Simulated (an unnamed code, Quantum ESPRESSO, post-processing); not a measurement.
# Charging Ga2S2, 1 layer, part 3 of 4

Wanted: the capacitance of Ga2S2, 1 layer by the effective screening medium.

Quantum ESPRESSO 7.5; plane-wave DFT, PBE, GBRV ultrasoft pseudopotentials; geometry by the unnamed code with PAW datasets.

So far. Step 3 (SCF with pw.x: charge -0.0334 e): Gauss's law asks for a slope of 180.95 q/A = -0.530 eV/Å in the gap; the run gives -0.528. Step 4 (SCF with pw.x: charge -0.0167 e): The electrode's potential over the Fermi level goes from 1.201 to 2.535 eV, the far face's from 3.846 to 3.869 eV.

## (5) Self-consistent run

Contents of q2.in:

```
&control
  prefix = 'q2'
  outdir = './out'
  pseudo_dir = './pseudo'
  calculation = 'scf'
  tprnfor = .true.
/
&system
  ibrav = 0
  nat = 4
  ntyp = 2
  ecutwfc = 40
  ecutrho = 200
  occupations = 'smearing'
  smearing = 'fd'
  degauss = 0.004
  assume_isolated = 'esm'
  esm_bc = 'bc3'
  tot_charge = 0.0
/
&electrons
  conv_thr = 1e-08
  mixing_beta = 0.4
  electron_maxstep = 120
  mixing_mode = 'local-TF'
  startingpot = 'file'
/
ATOMIC_SPECIES
  S   32.0600  s_pbe_v1.4.uspp.F.UPF
  Ga  69.7230  ga_pbe_v1.4.uspp.F.UPF
CELL_PARAMETERS angstrom
  3.62862187471094 0.00000000000000 -0.00000000000000
  -1.81431093735547 3.14247872422758 -0.00000000000000
  -0.00000000000000 -0.00000000000000 20.43875161040000
ATOMIC_POSITIONS crystal
  S   0.333333333333 0.666666666667 -0.015607214093
  Ga  0.000000000000 -0.000000000000 0.037398007917
  Ga  0.000000000000 -0.000000000000 0.158308726037
  S   0.333333333333 0.666666666667 0.211313883279
K_POINTS automatic
  24 24 1 0 0 0
```

Run with:

```
cp -r out/q1.save out/q2.save
OMP_NUM_THREADS=1 mpirun -n 4 pw.x -nk 4 -in q2.in > q2.out
```

The program printed:

```text
[banner, memory and clock lines left out]
Program PWSCF v.7.5 starts
[...]
Message from routine setup:
[...]
number of electrons       =        50.00
     number of Kohn-Sham states=           30
     kinetic-energy cutoff     =      40.0000  Ry
     charge density cutoff     =     200.0000  Ry
[...]
number of k points=    61  Fermi-Dirac smearing, width (Ry)=  0.0040
[...]
Dense  grid:    75173 G-vectors     FFT dimensions: (  32,  32, 180)
[...]
The initial density is read from file :
[...]
negative rho (up, down):  3.298E-04 0.000E+00
     Starting wfcs are   32 randomized atomic wfcs
[...]
negative rho (up, down):  2.659E-04 0.000E+00
[...]
estimated scf accuracy    <       0.01093106 Ry
[...]
negative rho (up, down):  2.772E-04 0.000E+00
[...]
estimated scf accuracy    <       0.00708688 Ry
[...]
negative rho (up, down):  2.167E-04 0.000E+00
[...]
estimated scf accuracy    <       0.00072812 Ry
[...]
negative rho (up, down):  1.543E-04 0.000E+00
[...]
estimated scf accuracy    <       0.00042187 Ry
[...]
negative rho (up, down):  6.512E-05 0.000E+00
[...]
estimated scf accuracy    <       0.00017940 Ry
[...]
negative rho (up, down):  6.232E-05 0.000E+00
[...]
estimated scf accuracy    <       0.00004864 Ry
[...]
negative rho (up, down):  5.319E-05 0.000E+00
[...]
estimated scf accuracy    <       0.00004108 Ry
[...]
negative rho (up, down):  8.686E-05 0.000E+00
[...]
estimated scf accuracy    <       0.00001857 Ry
[...]
negative rho (up, down):  1.425E-04 0.000E+00
[...]
estimated scf accuracy    <       0.00002217 Ry
[...]
negative rho (up, down):  2.123E-04 0.000E+00
[...]
estimated scf accuracy    <       0.00000648 Ry
[...]
negative rho (up, down):  1.666E-04 0.000E+00
[...]
estimated scf accuracy    <       0.00000183 Ry
[...]
negative rho (up, down):  2.905E-04 0.000E+00
[...]
estimated scf accuracy    <       0.00000100 Ry
[...]
negative rho (up, down):  3.070E-04 0.000E+00
[...]
estimated scf accuracy    <       0.00000039 Ry
[...]
negative rho (up, down):  3.101E-04 0.000E+00
[...]
estimated scf accuracy    <       0.00000014 Ry
[...]
negative rho (up, down):  3.235E-04 0.000E+00
[...]
estimated scf accuracy    <       0.00000012 Ry
[...]
negative rho (up, down):  3.341E-04 0.000E+00
[...]
estimated scf accuracy    <       0.00000003 Ry
[...]
negative rho (up, down):  3.398E-04 0.000E+00
[...]
the Fermi energy is    -4.9525 ev
!    total energy              =    -879.07077576 Ry
     estimated scf accuracy    <          7.1E-09 Ry
     smearing contrib. (-TS)   =      -0.00000000 Ry
     internal energy E=F+TS    =    -879.07077576 Ry
[...]
one-electron contribution =  -22010.03931500 Ry
     hartree contribution      =   10998.44192106 Ry
     xc contribution           =    -113.95358852 Ry
     ewald contribution        =   10246.48020670 Ry
     convergence has been achieved in  17 iterations
     negative rho (up, down):  3.398E-04 0.000E+00
[...]
Total force =     0.000995     Total SCF correction =     0.000676
[...]
```

This step gave:

| Item | Value |
| --- | --- |
| Fermi energy | -4.952 eV |
| vacuum line at the lower end of the cell, over the Fermi level | 4.954 eV |
| slope of the potential above | 2.02e-5 eV/Å |
| vacuum line at the upper end of the cell, over the Fermi level | 4.953 eV |

The run needed 17 iterations to bring the estimated error under 1e-08 Ry.

The electrode's potential over the Fermi level goes from 2.535 to 4.953 eV, the far face's from 3.869 to 4.954 eV. The neutral sheet has a gap, in which the smearing places the Fermi level.

## (6) Ground state: charge 0.0167 e

q3.in is the input of step 5 with these lines changed:

```diff
@@ -1,3 +1,3 @@
 &control
-  prefix = 'q2'
+  prefix = 'q3'
   outdir = './out'
@@ -18,3 +18,3 @@
   esm_bc = 'bc3'
-  tot_charge = 0.0
+  tot_charge = 0.0167
 /
```

Run with:

```
cp -r out/q2.save out/q3.save
OMP_NUM_THREADS=1 mpirun -n 4 pw.x -nk 4 -in q3.in > q3.out
```

The program printed:

```text
[banner, memory and clock lines left out]
Program PWSCF v.7.5 starts
[...]
Message from routine setup:
[...]
number of electrons       =        49.98
     number of Kohn-Sham states=           30
     kinetic-energy cutoff     =      40.0000  Ry
     charge density cutoff     =     200.0000  Ry
[...]
number of k points=    61  Fermi-Dirac smearing, width (Ry)=  0.0040
[...]
Dense  grid:    75173 G-vectors     FFT dimensions: (  32,  32, 180)
[...]
The initial density is read from file :
[...]
negative rho (up, down):  3.397E-04 0.000E+00
     Starting wfcs are   32 randomized atomic wfcs
[...]
negative rho (up, down):  2.547E-04 0.000E+00
[...]
estimated scf accuracy    <       0.01108315 Ry
[...]
negative rho (up, down):  1.979E-04 0.000E+00
[...]
estimated scf accuracy    <       0.00717277 Ry
[...]
negative rho (up, down):  2.178E-04 0.000E+00
[...]
estimated scf accuracy    <       0.00076778 Ry
[...]
negative rho (up, down):  1.858E-04 0.000E+00
[...]
estimated scf accuracy    <       0.00043034 Ry
[...]
negative rho (up, down):  9.117E-05 0.000E+00
[...]
estimated scf accuracy    <       0.00020044 Ry
[...]
negative rho (up, down):  8.243E-05 0.000E+00
[...]
estimated scf accuracy    <       0.00004738 Ry
[...]
negative rho (up, down):  6.357E-05 0.000E+00
[...]
estimated scf accuracy    <       0.00004075 Ry
[...]
negative rho (up, down):  8.051E-05 0.000E+00
[...]
estimated scf accuracy    <       0.00001465 Ry
[...]
negative rho (up, down):  1.214E-04 0.000E+00
[...]
estimated scf accuracy    <       0.00001531 Ry
[...]
negative rho (up, down):  1.895E-04 0.000E+00
[...]
estimated scf accuracy    <       0.00000763 Ry
[...]
negative rho (up, down):  1.789E-04 0.000E+00
[...]
estimated scf accuracy    <       0.00000239 Ry
[...]
negative rho (up, down):  2.558E-04 0.000E+00
[...]
estimated scf accuracy    <       0.00000094 Ry
[...]
negative rho (up, down):  2.954E-04 0.000E+00
[...]
estimated scf accuracy    <       0.00000071 Ry
[...]
negative rho (up, down):  3.215E-04 0.000E+00
[...]
estimated scf accuracy    <       0.00000013 Ry
[...]
negative rho (up, down):  3.234E-04 0.000E+00
[...]
estimated scf accuracy    <       0.00000029 Ry
[...]
negative rho (up, down):  3.357E-04 0.000E+00
[...]
estimated scf accuracy    <       0.00000004 Ry
[...]
negative rho (up, down):  3.467E-04 0.000E+00
[...]
the Fermi energy is    -7.3795 ev
!    total energy              =    -879.06258455 Ry
     estimated scf accuracy    <          6.3E-09 Ry
     smearing contrib. (-TS)   =      -0.00028907 Ry
     internal energy E=F+TS    =    -879.06229548 Ry
[...]
one-electron contribution =  -22005.19656923 Ry
     hartree contribution      =   10993.59756750 Ry
     xc contribution           =    -113.94350045 Ry
     ewald contribution        =   10246.48020670 Ry
     convergence has been achieved in  17 iterations
     negative rho (up, down):  3.467E-04 0.000E+00
[...]
Total force =     0.002147     Total SCF correction =     0.000712
[...]
```

Read from the output:

```
Fermi energy                                                   : -7.380 eV
vacuum line at the lower end of the cell, over the Fermi level : 6.035 eV
slope of the potential above                                   : 0.2640 eV/Å
vacuum line at the upper end of the cell, over the Fermi level : 7.379 eV
```

The electrode's potential over the Fermi level goes from 4.953 to 7.379 eV, the far face's from 4.954 to 6.035 eV. The neutral sheet has a gap, in which the smearing places the Fermi level.

## (7) SCF with pw.x: charge 0.0334 e

q4.in is the input of step 6 with these lines changed:

```diff
@@ -1,3 +1,3 @@
 &control
-  prefix = 'q3'
+  prefix = 'q4'
   outdir = './out'
@@ -18,3 +18,3 @@
   esm_bc = 'bc3'
-  tot_charge = 0.0167
+  tot_charge = 0.0334
 /
```

Run with:

```
cp -r out/q3.save out/q4.save
OMP_NUM_THREADS=1 mpirun -n 4 pw.x -nk 4 -in q4.in > q4.out
```

The program printed:

```text
[banner, memory and clock lines left out]
Program PWSCF v.7.5 starts
[...]
Message from routine setup:
[...]
number of electrons       =        49.97
     number of Kohn-Sham states=           30
     kinetic-energy cutoff     =      40.0000  Ry
     charge density cutoff     =     200.0000  Ry
[...]
number of k points=    61  Fermi-Dirac smearing, width (Ry)=  0.0040
[...]
Dense  grid:    75173 G-vectors     FFT dimensions: (  32,  32, 180)
[...]
The initial density is read from file :
[...]
negative rho (up, down):  3.466E-04 0.000E+00
     Starting wfcs are   32 randomized atomic wfcs
[...]
negative rho (up, down):  2.648E-04 0.000E+00
[...]
estimated scf accuracy    <       0.01122886 Ry
[...]
negative rho (up, down):  2.214E-04 0.000E+00
[...]
estimated scf accuracy    <       0.00722937 Ry
[...]
negative rho (up, down):  2.312E-04 0.000E+00
[...]
estimated scf accuracy    <       0.00078711 Ry
[...]
negative rho (up, down):  1.997E-04 0.000E+00
[...]
estimated scf accuracy    <       0.00046279 Ry
[...]
negative rho (up, down):  1.108E-04 0.000E+00
[...]
estimated scf accuracy    <       0.00021833 Ry
[...]
negative rho (up, down):  1.032E-04 0.000E+00
[...]
estimated scf accuracy    <       0.00004133 Ry
[...]
negative rho (up, down):  7.611E-05 0.000E+00
[...]
estimated scf accuracy    <       0.00003659 Ry
[...]
negative rho (up, down):  9.065E-05 0.000E+00
[...]
estimated scf accuracy    <       0.00001396 Ry
[...]
negative rho (up, down):  1.263E-04 0.000E+00
[...]
estimated scf accuracy    <       0.00001313 Ry
[...]
negative rho (up, down):  1.971E-04 0.000E+00
[...]
estimated scf accuracy    <       0.00000558 Ry
[...]
negative rho (up, down):  1.917E-04 0.000E+00
[...]
estimated scf accuracy    <       0.00000310 Ry
[...]
negative rho (up, down):  3.125E-04 0.000E+00
[...]
estimated scf accuracy    <       0.00000064 Ry
[...]
negative rho (up, down):  3.041E-04 0.000E+00
[...]
estimated scf accuracy    <       0.00000055 Ry
[...]
negative rho (up, down):  3.296E-04 0.000E+00
[...]
estimated scf accuracy    <       0.00000039 Ry
[...]
negative rho (up, down):  3.391E-04 0.000E+00
[...]
estimated scf accuracy    <       0.00000005 Ry
[...]
negative rho (up, down):  3.418E-04 0.000E+00
[...]
estimated scf accuracy    <       0.00000001 Ry
[...]
negative rho (up, down):  3.526E-04 0.000E+00
[...]
the Fermi energy is    -8.7323 ev
!    total energy              =    -879.05269252 Ry
     estimated scf accuracy    <          8.0E-09 Ry
     smearing contrib. (-TS)   =      -0.00048282 Ry
     internal energy E=F+TS    =    -879.05220970 Ry
[...]
one-electron contribution =  -22000.33283455 Ry
     hartree contribution      =   10988.73350259 Ry
     xc contribution           =    -113.93308445 Ry
     ewald contribution        =   10246.48020670 Ry
     convergence has been achieved in  17 iterations
     negative rho (up, down):  3.526E-04 0.000E+00
[...]
Total force =     0.004626     Total SCF correction =     0.000842
[...]
```

Read from the output:

| Item | Value |
| --- | --- |
| Fermi energy | -8.732 eV |
| vacuum line at the lower end of the cell, over the Fermi level | 6.037 eV |
| slope of the potential above | 0.5279 eV/Å |
| vacuum line at the upper end of the cell, over the Fermi level | 8.731 eV |

The electrode's potential over the Fermi level goes from 7.379 to 8.731 eV, the far face's from 6.035 to 6.037 eV.

## (8) Self-consistent run: charge 0.0669 e

q5.in is the input of step 7 with these lines changed:

```diff
@@ -1,3 +1,3 @@
 &control
-  prefix = 'q4'
+  prefix = 'q5'
   outdir = './out'
@@ -18,3 +18,3 @@
   esm_bc = 'bc3'
-  tot_charge = 0.0334
+  tot_charge = 0.0669
 /
```

Run with:

```
cp -r out/q4.save out/q5.save
OMP_NUM_THREADS=1 mpirun -n 4 pw.x -nk 4 -in q5.in > q5.out
```

The program printed:

```text
[banner, memory and clock lines left out]
Program PWSCF v.7.5 starts
[...]
Message from routine setup:
[...]
number of electrons       =        49.93
     number of Kohn-Sham states=           30
     kinetic-energy cutoff     =      40.0000  Ry
     charge density cutoff     =     200.0000  Ry
[...]
number of k points=    61  Fermi-Dirac smearing, width (Ry)=  0.0040
[...]
Dense  grid:    75173 G-vectors     FFT dimensions: (  32,  32, 180)
[...]
The initial density is read from file :
[...]
negative rho (up, down):  3.524E-04 0.000E+00
     Starting wfcs are   32 randomized atomic wfcs
[...]
negative rho (up, down):  2.054E-04 0.000E+00
[...]
estimated scf accuracy    <       0.04886900 Ry
[...]
negative rho (up, down):  2.655E-04 0.000E+00
[...]
estimated scf accuracy    <       0.03066672 Ry
[...]
negative rho (up, down):  4.054E-04 0.000E+00
[...]
estimated scf accuracy    <       0.00336047 Ry
[...]
negative rho (up, down):  2.137E-04 0.000E+00
[...]
estimated scf accuracy    <       0.00246591 Ry
[...]
negative rho (up, down):  2.783E-04 0.000E+00
[...]
estimated scf accuracy    <       0.00095680 Ry
[...]
negative rho (up, down):  2.779E-05 0.000E+00
[...]
estimated scf accuracy    <       0.00228794 Ry
[...]
negative rho (up, down):  2.886E-05 0.000E+00
[...]
estimated scf accuracy    <       0.00062913 Ry
[...]
negative rho (up, down):  1.959E-05 0.000E+00
[...]
estimated scf accuracy    <       0.00035876 Ry
[...]
negative rho (up, down):  1.709E-05 0.000E+00
[...]
estimated scf accuracy    <       0.00012018 Ry
[...]
negative rho (up, down):  1.377E-04 0.000E+00
[...]
estimated scf accuracy    <       0.00003303 Ry
[...]
negative rho (up, down):  1.600E-04 0.000E+00
[...]
estimated scf accuracy    <       0.00000574 Ry
[...]
negative rho (up, down):  1.659E-04 0.000E+00
[...]
estimated scf accuracy    <       0.00000452 Ry
[...]
negative rho (up, down):  2.026E-04 0.000E+00
[...]
estimated scf accuracy    <       0.00000150 Ry
[...]
negative rho (up, down):  2.430E-04 0.000E+00
[...]
estimated scf accuracy    <       0.00000123 Ry
[...]
negative rho (up, down):  3.099E-04 0.000E+00
[...]
estimated scf accuracy    <       0.00000093 Ry
[...]
negative rho (up, down):  3.527E-04 0.000E+00
[...]
estimated scf accuracy    <       0.00000023 Ry
[...]
negative rho (up, down):  3.333E-04 0.000E+00
[...]
estimated scf accuracy    <       0.00000025 Ry
[...]
negative rho (up, down):  3.446E-04 0.000E+00
[...]
estimated scf accuracy    <       0.00000007 Ry
[...]
negative rho (up, down):  3.511E-04 0.000E+00
[...]
estimated scf accuracy    <       0.00000002 Ry
[...]
negative rho (up, down):  3.624E-04 0.000E+00
[...]
the Fermi energy is   -11.4291 ev
!    total energy              =    -879.02787048 Ry
     estimated scf accuracy    <          6.8E-09 Ry
     smearing contrib. (-TS)   =      -0.00077048 Ry
     internal energy E=F+TS    =    -879.02710000 Ry
[...]
one-electron contribution =  -21990.51304329 Ry
     hartree contribution      =   10978.91760078 Ry
     xc contribution           =    -113.91186420 Ry
     ewald contribution        =   10246.48020670 Ry
     convergence has been achieved in  20 iterations
     negative rho (up, down):  3.624E-04 0.000E+00
[...]
Total force =     0.010359     Total SCF correction =     0.000483
[...]
```

Read from the output:

* Fermi energy: -11.43 eV
* vacuum line at the lower end of the cell, over the Fermi level: 6.005 eV
* slope of the potential above: 1.057 eV/Å
* vacuum line at the upper end of the cell, over the Fermi level: 11.43 eV

The electrode's potential over the Fermi level goes from 8.731 to 11.426 eV, the far face's from 6.037 to 6.005 eV.

Gauss's law asks for a slope of 180.95 q/A = 1.062 eV/Å in the gap; the run gives 1.057.

Each curve counts from the Fermi level of its own run.

The runs together. The potential energy by z:

| z (Å) | potential at -0.0334 e (eV) | potential at -0.0167 e (eV) | potential at 0 e (eV) | potential at 0.0167 e (eV) | potential at 0.0334 e (eV) | potential at 0.0669 e (eV) |
| --- | --- | --- | --- | --- | --- | --- |
| -10 | 3.85 | 3.87 | 4.95 | 6.04 | 6.04 | 6.01 |
| -9 | 3.85 | 3.87 | 4.95 | 6.04 | 6.04 | 6.01 |
| -8 | 3.85 | 3.87 | 4.95 | 6.04 | 6.04 | 6.01 |
| -7 | 3.85 | 3.87 | 4.95 | 6.04 | 6.04 | 6.01 |
| -6 | 3.85 | 3.87 | 4.95 | 6.04 | 6.04 | 6.01 |
| -5 | 3.85 | 3.87 | 4.95 | 6.04 | 6.04 | 6.01 |
| -4 | 3.85 | 3.87 | 4.95 | 6.03 | 6.04 | 6.00 |
| -3 | 3.83 | 3.86 | 4.94 | 6.02 | 6.03 | 5.99 |
| -2 | 3.62 | 3.64 | 4.73 | 5.81 | 5.81 | 5.78 |
| -1 | -1.06 | -1.04 | 0.0477 | 1.13 | 1.14 | 1.11 |
| 0 | -11.8 | -11.8 | -10.7 | -9.62 | -9.62 | -9.63 |
| 1 | -9.04 | -9.02 | -7.93 | -6.84 | -6.82 | -6.83 |
| 2 | 0.447 | 0.477 | 1.58 | 2.67 | 2.69 | 2.70 |
| 3 | -9.08 | -9.04 | -7.92 | -6.80 | -6.75 | -6.69 |
| 4 | -11.9 | -11.8 | -10.7 | -9.58 | -9.53 | -9.45 |
| 5 | -1.25 | -1.15 | 0.0128 | 1.18 | 1.27 | 1.42 |
| 6 | 3.16 | 3.40 | 4.73 | 6.05 | 6.31 | 6.79 |
| 7 | 2.89 | 3.37 | 4.94 | 6.52 | 7.02 | 8.00 |
| 8 | 2.37 | 3.12 | 4.95 | 6.79 | 7.56 | 9.07 |
| 9 | 1.85 | 2.86 | 4.95 | 7.06 | 8.09 | 10.1 |
| 10 | 1.32 | 2.59 | 4.95 | 7.32 | 8.62 | 11.2 |

## (9) Potential against charge, and the capacitance

Table of electrode's potential less the Fermi level by charge of the slab:

| charge of the slab (1e13 e/cm²) | electrode's potential less the Fermi level (eV) |
| --- | --- |
| -2.93 | 1.20 |
| -1.46 | 2.54 |
| 0.00 | 4.95 |
| 1.46 | 7.38 |
| 2.93 | 8.73 |
| 5.87 | 11.4 |

Slopes between neighbouring charges; a slope that includes zero charge spans the gap. Table of differential capacitance by charge of the slab:

| charge of the slab (1e13 e/cm²) | differential capacitance (μF/cm²) |
| --- | --- |
| -2.20 | 1.76 |
| -0.73 | 0.971 |
| 0.73 | 0.967 |
| 2.20 | 1.74 |
| 4.40 | 1.75 |

[end of part 3 of 4]

[Logs are printed without paths, hosts, clocks, repeated set-up lines and the standing remarks that a program may print on its own settings, such as how far it seeks lower states.]

[Hosts, paths, dates, database ids (printed as entryN), source tags and the programs' standing remarks are cut or masked in the printed files.]

[Maps of the electrostatic potential energy from the unnamed code leave out the sawtooth potential of an applied field or a dipole correction, so their vacuum need not be flat; planar profiles and work functions include it.]
